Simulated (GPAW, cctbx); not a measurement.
# By hand: from a DFT structure factor to an extinction distance in MnF2

MnF2, P4_2/mnm (no. 136), a = 4.9291 Å, b = 4.9291 Å, c = 3.3450 Å, α = 90.00°, β = 90.00°, γ = 90.00°.

| atom | mult. | x | y | z |
| --- | --- | --- | --- | --- |
| Mn1 | 2 | 0 | 0 | 0 |
| F1 | 4 | 0.3050 | 0.3050 | 0 |

The structure was built from the rutile structure type, with a starting volume within about 10 % of a database entry's, and then relaxed; it need not be the stable form.

A DFT run (GPAW, PBE, 550 eV, 6×4×4 k-points (along the axes of the calculation cell), Fermi–Dirac width 0.05 eV, spin-polarised) gives the static X-ray structure factor of 111 as 23.934 e for the conventional cell; superposed free atoms give 23.150 e. **Problem.** Find the Fourier component V of the crystal potential and the two-beam extinction distance at 120 kV in both cases.

## 1. Geometry

The cell volume is Ω = 81.27 Å³ and d(111) = 2.4134 Å, so g = 1/d = 0.4144 Å⁻¹.

## 2. The nuclei

Electrons feel nuclei as well as electrons, so the nuclear charges are summed with the same phases.

Phase sums Σ exp(2πi h·x), turned so that the total is real and positive: Mn 0.000, F +3.540. Then F_Z = 25 × (0.000) + 9 × (+3.540) = 31.86 e. The electron term has the same sign for this reflection.

## 3. Mott–Bethe

Poisson's equation, term by term, gives V = (e/4πε₀)(F_Z − F)/(πΩg²), with e/4πε₀ = 14.3996 V Å.

The prefactor is 14.3996 × 2.4134²/(π × 81.27) = 0.32850 V per electron. Free atoms: (31.86 − 23.150) × 0.32850 = 2.862 V. Crystal: (31.86 − 23.934) × 0.32850 = 2.605 V. F changes by +3.39 % and V by -9.0 %: the same 0.78 e is measured against F_Z − F = 8.7 e in place of F = 23.1 e.

## 4. Extinction distance

In the two-beam case ξ = 1/(λU) with U = 2γm₀eV/h², that is ξ = 150.41 V Å²/(γλV).

At 120 kV, λ = 0.03349 Å and γ = 1.2348. Free atoms: ξ = 1271 Å. Crystal: ξ = 1396 Å. The thickness fringes go as sin²(πt/ξ), so the two patterns slip by a quarter of a period when t|1/ξ₁ − 1/ξ₀| = 1/4, at t ≈ 353 nm. Thermal motion, absorption and many-beam coupling, left out here, change a real pattern.

## 5. Answer

V(111) is 2.60 V against 2.86 V, and ξ is 1396 against 1271 Å. Limits: static atoms, two beams; a ferromagnetic start is the only order tried, and the real ground state may be antiferromagnetic or insulating; no Hubbard U on Mn.

Wall times of the underlying runs (MnF2), on shared hosts:

| program | run | level | atoms | k-mesh | cutoff | hardware | wall time |
| --- | --- | --- | --- | --- | --- | --- | --- |
| GPAW | relaxation | PBE, spin-polarised | 6 | 5×3×3 | 900 eV | 4 MPI ranks of Intel Xeon Platinum 8488C (Sapphire Rapids) | 3.4 min |
| GPAW | SCF and density | PBE, spin-polarised | 6 | 6×4×4 | 550 eV | 4 MPI ranks of Intel Xeon Platinum 8488C (Sapphire Rapids) | 23 s |
| cctbx | structure factors | – | – | – | – | 1 thread of Intel Xeon Platinum 8488C (Sapphire Rapids) | 0.22 s |

Each time is that of one step. Some steps read the files of earlier runs, which need not all be listed here.
